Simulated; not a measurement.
# Quasiparticle gap of GaN (honeycomb bilayer), part 2 of 2

How far does one-shot GW move the PBE gap of GaN (honeycomb bilayer)?

PBE, then G0W0 on it, plane waves, PAW. Known limits of the many-body steps: finite bands, screening cutoff and k mesh; no spin-orbit coupling in G0W0; d shells not analysed.

So far. Step 2 (The PBE band structure): Over mesh and path the gap is 1.687 eV, from k = (0.333, 0.333, 0.000) to k = Γ. The least direct gap found is 1.934 eV, at k = Γ. The program's warnings for this run: xc potential rough in thin density. Step 3 (One-shot GW): Over 6 of 7 irreducible mesh points the G0W0 gap is 3.242 eV, from k = (0.333, 0.333, 0.000) to k = Γ. The PBE gap of this run on the mesh is 1.686 eV.

### 4. Spin-orbit coupling in PBE

This run has two-component orbitals with spin-orbit coupling.

This step: DFT, PBE with spin-orbit coupling, plane waves, PAW; PAW set soft_1.

Contents of input.yaml:

```yaml
crystal:
  lattice:
    - [3.2113904918, 0.0, 0.0]
    - [-1.6056952459, 2.7811457474, 0.0]
    - [0.0, 0.0, 29.4]
  atoms:
    - { symbol: Ga, position: [0.3333333333, 0.6666666667, 0.4485857969] }
    - { symbol: "N", position: [0.6666666667, 0.3333333333, 0.4473506236] }
    - { symbol: Ga, position: [0.0, 0.0, 0.5521986251] }
    - { symbol: "N", position: [0.3333333333, 0.6666666667, 0.5526493764] }
  periodic: [true, true, false]
kpoints:
  mp_grid: { grid: [9, 9, 1] }
  band_path:
    path: [[0.0, 0.0, 0.0], [0.5, 0.0, 0.0], [0.3333333333, 0.3333333333, 0.0]]
    npoints: 1
hamiltonian:
  xc: pbe
  pseudopotentials: { kind: paw_fr, paw: { folder: soft_1 } }
scf:
  occupations: { method: fixed }
  n_extra_bands: 10
magnetization:
  noncollinear: true
  spin_orbit: true
output:
  eigenvalues: true
  write_density: true
  write_potential: true
  elf: true
  volumetric_format: npy
```

The run is started by

```sh
dft run input.yaml --threads 4 --pin off --max-ram 17510MiB --backend cpu --events-out ev --progress --plain --runs-dir out
```

Numbers of over 12 decimals in the logs are rounded to 6 here.

The log of the run:

```text
[...]
non-collinear run that drives no moment, with spin-orbit: no starting moment large enough to seed its density (crystal.atoms[].spin), no starting occupations that ask for one, no magnetisation constraint and no magnetic field, so the semilocal B_xc is pinned to zero
Crystal: 4 atoms, lattice volume = 262.582 Å³
Basis set: ecut = 420 eV, 5223 PW (Γ)
Bands: 46, of which v1, the nominal top of the filled ones, is band 36 counted from 1 (35 counted from 0)
Symmetry: 6 space group operations + 6 with time reversal
[...]
k-points: 12 of 81 (time reversal used)
Projection manifold: j_resolved (fully-relativistic pseudo-atomic orbitals)
[...]
SCF iter   1: F=—  HF=-8339.759616 eV  |F-HF|=—  |Δ(HF+E_count)|=         —  Δρ=7.52e-2  dr2=1.86e1  dr2_m=0.00e0 (ungated)  ethr=3.10e-3  |M|=0.00e0 ∫|m|=0.00e0 μB  |m|>n=0.0e0 m-floor=0.0e0 τ_xc=0.0e0  β_m=0.30  ⟨swp⟩=6.4  Hψ=2751  notcnv=0  defer=68
[...]
spin=Noncollinear: Resta preconditioning applied to the charge; magnetization (m_x, m_y, m_z) channels mix plain (no charge-response kernel on spin).
SCF iter   2: F=—  HF=-8334.913550 eV  |F-HF|=—  |Δ(HF+E_count)|=    4.85e0  Δρ=2.42e-2  dr2=1.54e0  dr2_m=0.00e0 (ungated)  ethr=3.10e-3  |M|=0.00e0 ∫|m|=0.00e0 μB  |m|>n=0.0e0 m-floor=0.0e0 τ_xc=0.0e0  β_m=0.35  ⟨swp⟩=3.9  Hψ=1367  notcnv=0  defer=72
[...]
SCF iter  10: F=-8334.612308 eV  HF=-8334.612308 eV  |F-HF|=3.24e-8  |Δ(HF+E_count)|=   3.49e-7  Δρ=3.42e-6  dr2=2.81e-8  dr2_m=0.00e0 (ungated)  ethr=2.78e-10  |M|=0.00e0 ∫|m|=0.00e0 μB  |m|>n=0.0e0 m-floor=0.0e0 τ_xc=0.0e0  ⟨swp⟩=29.2  Hψ=4235  notcnv=0
SCF 1 converged in 10 iterations: F = -8334.612308 eV  dr2 = 2.81e-8
[...]
SCF converged after 10 iterations
Magnetization: |M| = 0.0000 μB,  M = (+0.0000, +0.0000, +0.0000) μB
Absolute magnetization: 0.0000 μB (∫|m|)
  site 0: m = (+0.0000, +0.0000, +0.0000) μB, |m| = 0.0000 μB  (R = 0.76 Å)
  site 1: m = (+0.0000, +0.0000, +0.0000) μB, |m| = 0.0000 μB  (R = 0.76 Å)
  site 2: m = (+0.0000, +0.0000, +0.0000) μB, |m| = 0.0000 μB  (R = 0.76 Å)
  site 3: m = (+0.0000, +0.0000, +0.0000) μB, |m| = 0.0000 μB  (R = 0.76 Å)
Free energy (F): -8334.612308 eV
[...]
Internal energy: -8334.612308 eV  (E = F + TS)
E sigma→0 (E₀):  -8334.612308 eV
Fermi energy:    -5.181245 eV
[...]
--- Band table (eV; the first three rows and the last of 12) ---
  k-point 0: bands = [... 32 lower, -5.4372, -5.4372, -5.4252, -5.4252, -3.4970, -3.4970, -2.1162 (-2.1162°), -2.1162 (-2.1162°), ... 6 higher]
  k-point 1: bands = [... 32 lower, -6.2104, -6.2101, -5.6741, -5.6739, -2.7203, -2.7201, -1.5090 (-1.5090°), -1.5082 (-1.5082°), ... 6 higher]
  k-point 2: bands = [... 32 lower, -6.3046, -6.3031, -6.2358, -6.2353, -1.6454, -1.6439, -0.7331 (-0.7331°), -0.7311 (-0.7312°), ... 6 higher]
  k-point 11: bands = [... 32 lower, -5.8144, -5.8077, -5.1879, -5.1812, -0.8409, -0.8395, 0.1534, 0.1546, ... 6 higher]
  ° read free of the cell's end (the report's vacuum.weakly_bound_levels)
```

The job ended after 32 s (4 threads of Arm Neoverse N1, shared host; peak memory 1.3 GiB).

Numbers from this step:

```yaml
gap: 1.684 eV
valence_top_at: K
conduction_bottom_at: Γ
least_direct_gap: 1.928 eV
cell_height: 29.4 Å
thickness_between_outer_atoms: 3.096 Å
ionisation_potential_top_face: 4.875 eV
electron_affinity_top_face: 3.190 eV
```

Over mesh and listed points the gap is 1.684 eV, from k = (0.333, 0.333, 0.000) to k = Γ. The least direct gap found is 1.928 eV, at k = Γ. PBE+SOC against PBE: 1.684 − 1.687 = −0.003 eV, with the same mesh, set of files (read in its fully relativistic form for the spin-orbit run) and cutoff, and both edges at the same k points. The spin-orbit run sees mesh and listed points alone, so its gap is an upper bound: the coupling can move an edge off these points, the more so as this crystal has no centre of inversion, and the change over the zone, its sign included where it is small, is not known. The program's warnings for this run: xc potential rough in thin density.

### 5. The runs together

Each gap is the least one over the points named; times are wall times on shared hosts, not benchmarks. A G0W0 time includes the run's own self-consistent start. Runs with listed points see these and the mesh alone, so an edge that moves elsewhere is missed. Rows marked * are further runs, not shown as steps, whose inputs differ from the G0W0 step on the same start in the columns given; solver thresholds can differ too.

| level | mesh | files, cutoff | bands summed, screening | points | gap (eV) | valence top | conduction bottom | least direct gap (eV) | time |
| --- | --- | --- | --- | --- | --- | --- | --- | --- | --- |
| PBE | 9×9×1 | soft_1 PAW, 420 eV | - | mesh and path | 1.687 | (0.333, 0.333, 0.000) | Γ | 1.934 | 8.1 s |
| PBE+SOC | 9×9×1 | soft_1 PAW, 420 eV | - | mesh and listed points | 1.684 | (0.333, 0.333, 0.000) | Γ | 1.928 | 32 s |
| G0W0@PBE* | 6×6×1 | soft_1 PAW, 420 eV | 174, 41 eV | 6 of 7 irreducible mesh points | 3.113 | (0.333, 0.333, 0.000) | Γ | 3.317 | 51 s |
| G0W0@PBE | 6×6×1 | soft_1 PAW, 420 eV | 405, 75 eV | 6 of 7 irreducible mesh points | 3.242 | (0.333, 0.333, 0.000) | Γ | 3.500 | 4.4 min |

### 6. Summary of results

```yaml
pbe_gap_over_mesh_and_path: 1.687 eV, from k = (0.333, 0.333, 0.000) to k = Γ
g0w0_pbe_gap_over_6_of_7_irreducible_mesh_points: 3.242 eV, from k = (0.333, 0.333, 0.000) to k = Γ
pbe_soc_gap_over_mesh_and_listed_points: 1.684 eV
gw_settings: 6×6×1 mesh, 387 empty bands, screening to 75 eV, PAW set soft_1 files
known_limits: finite bands, screening cutoff and k mesh; no spin-orbit coupling in G0W0; d shells not analysed
```

**Reading.** Over 6 of 7 irreducible mesh points the G0W0 gap is 3.242 eV, from k = (0.333, 0.333, 0.000) to k = Γ. The PBE gap of this run on the mesh is 1.686 eV. The two states that bound the G0W0 gap lie that far apart at the start, so the correction of the gap is 3.242 − 1.686 = +1.556 eV. The valence state moves by −5.881 − (−5.179) = −0.702 eV and the conduction state by −2.639 − (−3.494) = +0.855 eV, on the run's own scale; with 174 bands the edge states move by −0.516 and +0.911 eV, so the split between the edges depends on the bands and cutoff. Both edges that PBE shows over mesh and path lie at k points where levels were corrected. Levels at other points were not corrected, so a lower G0W0 gap elsewhere in the zone is not ruled out. From 174 bands and 41 eV to 405 bands and 75 eV the gap moves by 3.242 − 3.113 = +0.129 eV; bands and screening cutoff rise together, so their parts are not told apart. Two runs can't test a law of convergence, so the limit is not known. PBE+SOC against PBE: 1.684 − 1.687 = −0.003 eV, with the same mesh, set of files (read in its fully relativistic form for the spin-orbit run) and cutoff, and both edges at the same k points. The spin-orbit run sees mesh and listed points alone, so its gap is an upper bound: the coupling can move an edge off these points, the more so as this crystal has no centre of inversion, and the change over the zone, its sign included where it is small, is not known. What spin-orbit coupling does to the G0W0 levels was not computed, so no sum with the G0W0 gap is formed. The G0W0 runs are scalar-relativistic. One-shot GW is known to converge slowly in bands for compounds with shallow d shells. The cell holds Ga; the filling of the d shell and its place against the gap were not analysed here. No pair of G0W0 runs that differ in the mesh alone is shown (6×6×1 is a supercell whose nearest images lie 19 Å apart), so the error from the mesh is not known here. G0W0 is shown with one set of atomic data (soft_1 PAW), so the error from the files is not known here.

[Paths, hosts, dates, memory and timing lines, banners, echoed tables and standing remarks are left out of the program output.]

[Logs are printed without paths, hosts, clocks, repeated set-up lines and the standing remarks that a program may print on its own settings, such as how far it seeks lower states.]

[Runs of the session that timed out or met a known fault of the program may be left out.]

[Cells called generated may have been cut or substituted from an entry of the Crystallography Open Database or the Materials Project.]

[Hosts, paths, dates, database ids (printed as entryN), source tags and the programs' standing remarks are cut or masked in the printed files.]
